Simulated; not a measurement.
# Scatterers in a linear Ag chain, part 2 of 6

Aim: how strongly do single defects scatter electrons in this chain?

DFT PBE, plane waves, PAW; relaxation of a chain's period (the session's first sound run).

So far. Step 2 (Relaxing the period): The cell's length comes to 2.653 Å with no moment.

## Step 3: Bands of the perfect wire

This step: DFT PBE, plane waves, PAW; channels and complex bands of a perfect chain.

At the relaxed period the Bloch states of the perfect chain are found at each energy: those that move forward count the open channels, and those that decay describe how a disturbance dies away inside the wire itself. An energy step of 0.035 eV is under the 0.039 eV that the program asks for its thermal average at 300 K.

input.yaml

```yaml
crystal:
  lattice:
    - [7.5, 0.0, 0.0]
    - [0.0, 7.5, 0.0]
    - [0.0, 0.0, 2.6531019302]
  atoms:
    - { symbol: Ag, position: [0.5, 0.5, 0.0] }
kpoints:
  mp_grid: { grid: [1, 1, 31] }
scf:
  occupations: { method: fermi_dirac, width: 0.05 }
hamiltonian:
  xc: pbe
output:
  transmission:
    e_range: [-2, 2]
    de: 0.035
    kmesh: [1, 1]
    reduced_basis: true
    leads: [[0, 0]]
```

On the command line:

```bash
$ dft run input.yaml --threads 4 --pin off --max-ram 8192MiB --backend cpu --events-out ev --progress --plain --runs-dir out
```

Numbers of over 12 decimals in the logs are rounded to 6 here.

The log of the run:

```text
[...]
Crystal: 1 atoms, lattice volume = 149.237 Å³
Basis set: ecut = 420 eV, 3009 PW (Γ)
Bands: 14, of which v1, the nominal top of the filled ones, is band 10 counted from 1 (9 counted from 0)
Symmetry: 16 space group operations
[...]
k-points: 16 of 31
[...]
SCF iter   1: F=—  HF=-7589.215452 eV  |F-HF|=—  |Δ(HF+E_count)|=         —  Δρ=1.34e-3  dr2=2.99e-3  ethr=1.77e-3  ⟨swp⟩=5.1  Hψ=1117  notcnv=0
[...]
SCF iter   6: F=-7589.217812 eV  HF=-7589.217812 eV  |F-HF|=5.26e-10  |Δ(HF+E_count)|=   1.08e-7  Δρ=1.12e-6  dr2=1.60e-9  ethr=3.23e-10  ⟨swp⟩=2.9  Hψ=745  notcnv=0
SCF 1 converged in 6 iterations: F = -7589.217812 eV  dr2 = 1.60e-9
[...]
transmission: 4 of 24 steps passed
transmission: 8 of 24 steps passed
[...]
transmission: 24 of 24 steps passed
SCF converged after 6 iterations
Free energy (F): -7589.217812 eV
[...]
Internal energy: -7589.213889 eV  (E = F + TS)
E sigma→0 (E₀):  -7589.215850 eV
Entropy (-TS):   -0.003923 eV (-3.923 meV/atom)
Fermi energy:    -2.588345 eV
[...]
--- Band table (eV; the first three rows and the last of 16) ---
  k-point 0: bands = [... 6 lower, -5.4196, -4.5482, -4.5482, -3.7191, 0.7233, 0.7233, 2.0964, 3.2861]
  k-point 1: bands = [... 6 lower, -5.4164, -4.5714, -4.5714, -3.7028, 0.7575, 0.7575, 2.1176, 3.3075]
  k-point 2: bands = [... 6 lower, -5.4070, -4.6390, -4.6390, -3.6536, 0.8582, 0.8582, 2.1812, 3.3715]
  k-point 15: bands = [... 6 lower, -5.1014, -5.1009, -4.3548, 1.1918, 3.1656, 5.8015, 5.8015, 6.9879]
--- Transmission ---
  basis      : 497 plane waves across, 4 finite elements along
  points     : 1, standing for a mesh of 1 x 1
  filling    : by the input's occupations and mesh, since the crystals that have channels conduct as metals do. If one of these is a semiconductor, that mesh has misplaced its level
  energies   : 115 from -2.000000 to 1.990000 eV about the Fermi level, 0.035000 eV apart; the leads are filled to 0.000000 eV, and channels, transmission and decay are at -0.005000 eV
  crystal 0  : Ag1, at the sites [0, 0], period 2.6531 Å: whole cells are its period
    offset         : up to 0.0000 Å between an atom of the period and one for which it stands
    filled         : 29.0 meV over the level at which it is neutral
    channels       : 1.000000e0 a spin
    conductance    : 1.3774e14 S/m² at 300 K; may be off by some 0.0 % by where its bands' edges are placed, 0.0 % from the distance to neutral
```

Elapsed: 6.7 s, on 4 threads of Arm Neoverse V2, shared host; peak memory 0.44 GiB.

This step gave:

```
energy at zero smearing                                  : -7589.2159 eV
channels at the energy nearest the Fermi level, one spin : 1
conductance of the lead as this run defines it           : 1.0000 G₀
band gap                                                 : 0 eV
```

Table of open channels of the lead, one spin by energy, zero at the Fermi level:

energy (eV), open channels of the lead, one spin and a bar:
```
    -2.00       3.00 ##############################
    -1.90       1.00 ##########
    -1.79       1.00 ##########
    -1.69       0.00 
    -1.58       0.00 
    -1.48       0.00 
    -1.37       0.00 
    -1.23       0.00 
    -1.12       1.00 ##########
    -1.02       1.00 ##########
    -0.92       1.00 ##########
    -0.81       1.00 ##########
    -0.70       1.00 ##########
    -0.60       1.00 ##########
    -0.49       1.00 ##########
    -0.39       1.00 ##########
    -0.28       1.00 ##########
    -0.18       1.00 ##########
    -0.07       1.00 ##########
    -0.01       1.00 ##########
     0.07       1.00 ##########
     0.17       1.00 ##########
     0.28       1.00 ##########
     0.38       1.00 ##########
     0.48       1.00 ##########
     0.59       1.00 ##########
     0.69       1.00 ##########
     0.80       1.00 ##########
     0.91       1.00 ##########
     1.01       1.00 ##########
     1.11       1.00 ##########
     1.22       1.00 ##########
     1.36       1.00 ##########
     1.47       1.00 ##########
     1.57       1.00 ##########
     1.68       1.00 ##########
     1.78       1.00 ##########
     1.89       1.00 ##########
     1.99       1.00 ##########
```

The slowest values at each energy, most degenerate partners merged, listed up to 1.5 1/Å. The Im kz of the slowest decaying states by energy, zero at the Fermi level:

```tsv
energy (eV)	decay 1 (Å⁻¹)	decay 2 (Å⁻¹)	decay 3 (Å⁻¹)	decay 4 (Å⁻¹)
-2.000	0.574	0.777	0.777	1.36
-1.790	0.200	0.498	0.875	0.875
-1.615	0.187	0.276	0.425	0.939
-1.405	0.293	0.317	0.338	1.00
-1.195	0.152	0.370	0.383	1.05
-0.985	0.418	0.433	1.10	1.10
-0.810	0.441	0.479	1.13	1.13
-0.600	0.463	0.529	1.16	1.16
-0.390	0.480	0.573	1.19	1.19
-0.215	0.491	0.606	1.17	1.22
-0.005	0.501	0.642	1.14	1.23
0.205	0.507	0.675	1.12	1.21
0.415	0.509	0.705	1.09	1.19
0.590	0.509	0.727	1.07	1.18
0.800	0.506	0.752	1.04	1.16
1.010	0.5	0.774	1.01	1.14
1.185	0.492	0.791	0.987	1.13
1.395	0.480	0.810	0.957	1.11
1.605	0.465	0.827	0.926	1.09
1.815	0.446	0.843	0.893	1.06
```

By hand: the program gives 1.3774 × 10^14 S/m² over the cell's cross-section of 56.25 Å² = 5.625 × 10^-19 m², so one cell conducts 7.748 × 10^-5 S. Divided by G0 = 2e²/h = 7.748 × 10^-5 S this is 1.000 G0, a resistance of 12.9 kΩ.

At the computed energy nearest the Fermi level there are 1 channel a spin, and the thermal average gives 1.000 G₀.

## Step 4: Relaxation of the scattering region, 13 atoms, spin none, defect F placed at the side, top site

This step: DFT PBE, plane waves, PAW; relaxation of a junction in a chain, ends held.

System of this step: linear Ag chain, F placed at the side, top site. The cell holds 13 atoms: 12 Ag and 1 F. Its edges and angles: a = 7.500 Å, b = 7.500 Å, c = 31.837 Å, α = 90.0°, β = 90.0°, γ = 90.0°. Regions: held atoms, 7 atoms (7 Ag); free atoms, 6 atoms (5 Ag and 1 F). Vacuum lies along a and b. The structure's axis is c.

6 atoms at the defect are free to relax, while 7 stay where the perfect chain has them, so that the ends still repeat as a lead.

input.yaml

```yaml
crystal:
  lattice:
    - [7.5, 0.0, 0.0]
    - [0.0, 7.5, 0.0]
    - [0.0, 0.0, 31.8372231622]
  atoms:
    - { symbol: Ag, position: [0.5, 0.5, 0.0] }
    - { symbol: Ag, position: [0.5, 0.5, 0.083333333] }
    - { symbol: Ag, position: [0.5, 0.5, 0.166666667] }
    - { symbol: Ag, position: [0.5, 0.5, 0.25] }
    - { symbol: Ag, position: [0.5, 0.5, 0.333333333] }
    - { symbol: Ag, position: [0.5, 0.5, 0.416666667] }
    - { symbol: Ag, position: [0.5, 0.5, 0.5] }
    - { symbol: Ag, position: [0.5, 0.5, 0.583333333] }
    - { symbol: Ag, position: [0.5, 0.5, 0.666666667] }
    - { symbol: Ag, position: [0.5, 0.5, 0.75] }
    - { symbol: Ag, position: [0.5, 0.5, 0.833333333] }
    - { symbol: Ag, position: [0.5, 0.5, 0.916666667] }
    - { symbol: F, position: [0.5, 0.761253333, 0.5] }
kpoints:
  mp_grid: { grid: [1, 1, 2] }
scf:
  occupations: { method: fermi_dirac, width: 0.05 }
hamiltonian:
  xc: pbe
relax:
  constraints: [{ sites: [0, 1, 2, 3, 9, 10, 11] }]
  f_tol: 0.03
  max_steps: 40
```

The log of the run:

```text
[...]
Crystal: 13 atoms, lattice volume = 1790.844 Å³
Basis set: ecut = 420 eV, 35075 PW (Γ), exchange–correlation on 108×108×432 points (8 copies of the dense FFT grid, shifted against one another)
Bands: 141, of which v1, the nominal top of the filled ones, is band 118 counted from 1 (117 counted from 0)
Symmetry: 4 space group operations
[...]
k-points: 2
[...]
SCF iter   1: F=—  HF=-91877.804187 eV  |F-HF|=—  |Δ(HF+E_count)|=         —  Δρ=1.85e-3  dr2=1.15e-1  ethr=1.77e-3  ⟨swp⟩=7.5  Hψ=1208  notcnv=0  defer=3
[...]
SCF iter   7: F=-91877.812230 eV  HF=-91877.812233 eV  |F-HF|=2.31e-6  |Δ(HF+E_count)|=   4.51e-6  Δρ=1.46e-5  dr2=9.42e-6  ethr=9.57e-9  ⟨swp⟩=3.0  Hψ=918  notcnv=0
SCF 1 converged in 7 iterations: F = -91877.812230 eV  dr2 = 9.42e-6
[...]
relax step   1: F+E_penalty+E_count = -91877.81223019 eV  Δ(F+E_penalty+E_count) = +0.000e0 eV  max|allowed force component| = 9.976e-1 eV/Å  Δτ_max = 0.0000 Å  (7 SCF iters, dr2 threshold 2.25e-5 eV, accepted)
[...]
SCF iter   5: F=-91877.869246 eV  HF=-91877.869231 eV  |F-HF|=1.45e-5  |Δ(HF+E_count)|=   2.91e-5  Δρ=3.55e-5  dr2=2.40e-5  ethr=2.65e-8  ⟨swp⟩=2.0  Hψ=931  notcnv=0
SCF 2 converged in 5 iterations: F = -91877.869246 eV  dr2 = 2.40e-5
[...]
relax step   2: F+E_penalty+E_count = -91877.86924575 eV  Δ(F+E_penalty+E_count) = -5.702e-2 eV  max|allowed force component| = 5.151e-1 eV/Å  Δτ_max = 0.0918 Å  (5 SCF iters, dr2 threshold 6.22e-5 eV, accepted)
SCF iter   1: F=—  HF=-91877.996072 eV  |F-HF|=—  |Δ(HF+E_count)|=         —  Δρ=2.77e-3  dr2=8.58e-2  ethr=3.39e-4  ⟨swp⟩=5.0  Hψ=637  notcnv=0  defer=24
[...]
SCF iter   6: F=-91877.976472 eV  HF=-91877.976471 eV  |F-HF|=1.06e-6  |Δ(HF+E_count)|=   2.52e-5  Δρ=2.26e-5  dr2=1.23e-5  ethr=7.06e-9  ⟨swp⟩=4.0  Hψ=899  notcnv=0
SCF 3 converged in 6 iterations: F = -91877.976472 eV  dr2 = 1.23e-5
relax step   3: F+E_penalty+E_count = -91877.97647221 eV  Δ(F+E_penalty+E_count) = -1.072e-1 eV  max|allowed force component| = 2.511e-1 eV/Å  Δτ_max = 0.1955 Å  (6 SCF iters, dr2 threshold 1.66e-5 eV, accepted)
[... from here on, the SCF cycles and remarks between the steps are left out ...]
relax step   4: F+E_penalty+E_count = -91878.11536980 eV  Δ(F+E_penalty+E_count) = -1.389e-1 eV  max|allowed force component| = 2.683e-1 eV/Å  Δτ_max = 0.1952 Å  (6 SCF iters, dr2 threshold 1.50e-5 eV, accepted)
relax step   5: F+E_penalty+E_count = -91878.25244017 eV  Δ(F+E_penalty+E_count) = -1.371e-1 eV  max|allowed force component| = 1.732e-1 eV/Å  Δτ_max = 0.1999 Å  (7 SCF iters, dr2 threshold 1.71e-5 eV, accepted)
relax step   6: F+E_penalty+E_count = -91878.34651967 eV  Δ(F+E_penalty+E_count) = -9.408e-2 eV  max|allowed force component| = 1.871e-1 eV/Å  Δτ_max = 0.2000 Å  (7 SCF iters, dr2 threshold 1.25e-5 eV, accepted)
relax step   7: F+E_penalty+E_count = -91878.43613760 eV  Δ(F+E_penalty+E_count) = -8.962e-2 eV  max|allowed force component| = 1.176e-1 eV/Å  Δτ_max = 0.1949 Å  (6 SCF iters, dr2 threshold 1.46e-5 eV, accepted)
relax step   8: F+E_penalty+E_count = -91878.47190117 eV  Δ(F+E_penalty+E_count) = -3.576e-2 eV  max|allowed force component| = 1.359e-1 eV/Å  Δτ_max = 0.1914 Å  (6 SCF iters, dr2 threshold 5.46e-6 eV, accepted)
relax step   9: F+E_penalty+E_count = -91878.47902643 eV  Δ(F+E_penalty+E_count) = -7.125e-3 eV  max|allowed force component| = 1.419e-1 eV/Å  Δτ_max = 0.1851 Å  (6 SCF iters, dr2 threshold 7.30e-6 eV, accepted)
relax step  10: F+E_penalty+E_count = -91878.48664230 eV  Δ(F+E_penalty+E_count) = -7.616e-3 eV  max|allowed force component| = 2.488e-2 eV/Å  Δτ_max = 0.0930 Å  (5 SCF iters, dr2 threshold 2.01e-5 eV, accepted)
relax step  11: F+E_penalty+E_count = -91878.48664431 eV  Δ(F+E_penalty+E_count) = -2.010e-6 eV  max|allowed force component| = 2.509e-2 eV/Å  Δτ_max = 0.0000 Å  (5 SCF iters, accepted)
relax step  12: F+E_penalty+E_count = -91878.48815206 eV  Δ(F+E_penalty+E_count) = -1.508e-3 eV  max|allowed force component| = 1.376e-2 eV/Å  Δτ_max = 0.0735 Å  (7 SCF iters, accepted)
SCF iter   1: F=—  HF=-91878.494978 eV  |F-HF|=—  |Δ(HF+E_count)|=         —  Δρ=1.49e-3  dr2=2.65e-2  ethr=1.03e-4  ⟨swp⟩=5.0  Hψ=756  notcnv=0  defer=24
[...]
SCF iter   7: F=-91878.489008 eV  HF=-91878.489008 eV  |F-HF|=1.43e-7  |Δ(HF+E_count)|=   2.63e-7  Δρ=2.40e-6  dr2=8.67e-8  ethr=4.26e-11  ⟨swp⟩=3.0  Hψ=1168  notcnv=0
SCF 13 converged in 7 iterations: F = -91878.489008 eV  dr2 = 8.67e-8
relax step  13: F+E_penalty+E_count = -91878.48900801 eV  Δ(F+E_penalty+E_count) = -8.559e-4 eV  max|allowed force component| = 1.151e-2 eV/Å  Δτ_max = 0.1007 Å  (7 SCF iters, accepted)
SCF converged after 7 iterations
Free energy (F): -91878.489008 eV
[...]
Internal energy: -91878.458520 eV  (E = F + TS)
E sigma→0 (E₀):  -91878.473764 eV
Entropy (-TS):   -0.030488 eV (-2.345 meV/atom)
Fermi energy:    -2.508021 eV
[...]
--- Forces (eV/Å), atoms counted from 1 ---
  atom   1  Ag     0.00000000     0.00038538     0.00000000
  atom   2  Ag     0.00000000    -0.00000472    -0.02531185
  atom   3  Ag     0.00000000    -0.00604445     0.08386060
  atom   4  Ag     0.00000000     0.00474120     0.49053374
  atom   5  Ag     0.00000000    -0.00037467    -0.01151393
  atom   6  Ag     0.00000000     0.00857738     0.00128953
  atom   7  Ag     0.00000000    -0.01077233     0.00000000
  atom   8  Ag     0.00000000     0.00857738    -0.00128953
  atom   9  Ag     0.00000000    -0.00037467     0.01151393
  atom  10  Ag     0.00000000     0.00474120    -0.49053374
  atom  11  Ag     0.00000000    -0.00604445    -0.08386060
  atom  12  Ag     0.00000000    -0.00000472     0.02531185
  atom  13  F      0.00000000    -0.00329683     0.00000000
  max |Σ_I F_I| component: 1.06e-4 eV/Å
--- Relaxed structure (13 steps of the walk, 13 accepted, 0 SCFs on fresh bases) ---
  F+E_penalty+E_count = -91878.48900801 eV   max|allowed force component| = 1.151e-2 eV/Å
  atoms:
    - { symbol: Ag, position: [0.5, 0.5, 0.0] }
    - { symbol: Ag, position: [0.5, 0.5, 0.083333333] }
    - { symbol: Ag, position: [0.5, 0.5, 0.166666667] }
    - { symbol: Ag, position: [0.5, 0.5, 0.250000] }
    - { symbol: Ag, position: [0.5, 0.483423, 0.342857] }
    - { symbol: Ag, position: [0.5, 0.542605, 0.428259] }
    - { symbol: Ag, position: [0.5, 0.312225, 0.500000] }
    - { symbol: Ag, position: [0.5, 0.542605, 0.571741] }
    - { symbol: Ag, position: [0.5, 0.483423, 0.657143] }
    - { symbol: Ag, position: [0.5, 0.5, 0.750000] }
    - { symbol: Ag, position: [0.5, 0.5, 0.833333] }
    - { symbol: Ag, position: [0.5, 0.5, 0.916666667] }
    - { symbol: F, position: [0.5, 0.617431, 0.500000] }
```

Wall time 70 s (4 threads); peak memory 2.4 GiB; 4.5 min of CPU time.

This run has no spin polarisation although its electron count is odd.

Step by step:

```tsv
step	energy less that of the first step (eV)	largest force component (eV/Å)
1	0.0000	0.9976
2	-0.0570	0.5151
3	-0.1642	0.2511
4	-0.3031	0.2683
5	-0.4402	0.1732
6	-0.5343	0.1871
7	-0.6239	0.1176
8	-0.6597	0.1359
9	-0.6668	0.1419
10	-0.6744	0.0249
11	-0.6744	0.0251
12	-0.6759	0.0138
13	-0.6768	0.0115
```

The run keeps the 4 symmetry operations that it works with, so distortions that break them were not tested.

The atoms that moved most (Å):

```tsv
atom	dx	dy	dz	length
Ag7	0.000	-1.408	0.000	1.408
F13	0.000	-1.079	0.000	1.079
Ag6	0.000	0.320	0.369	0.488
Ag8	0.000	0.320	-0.369	0.488
Ag9	0.000	-0.124	-0.303	0.328
Ag5	0.000	-0.124	0.303	0.328
```

This step gave:

| Quantity | Value |
| --- | --- |
| energy at zero smearing | -91878.4738 eV |

The largest force component on a free atom ends at 0.012 eV/Å, under the limit of 0.03. F ends nearest to Ag at 2.29 Å, Ag at 2.35 Å and Ag at 2.35 Å. 3 atoms of the wire itself, hydrogen apart, moved by over 0.45 Å, up to 1.41 Å.

(Part 2 of 6 ends here.)

[Logs are printed without paths, hosts, clocks, repeated set-up lines and the standing remarks that a program may print on its own settings, such as how far it seeks lower states.]

[Hosts, paths, dates, database ids (printed as entryN), source tags and the programs' standing remarks are cut or masked in the printed files.]
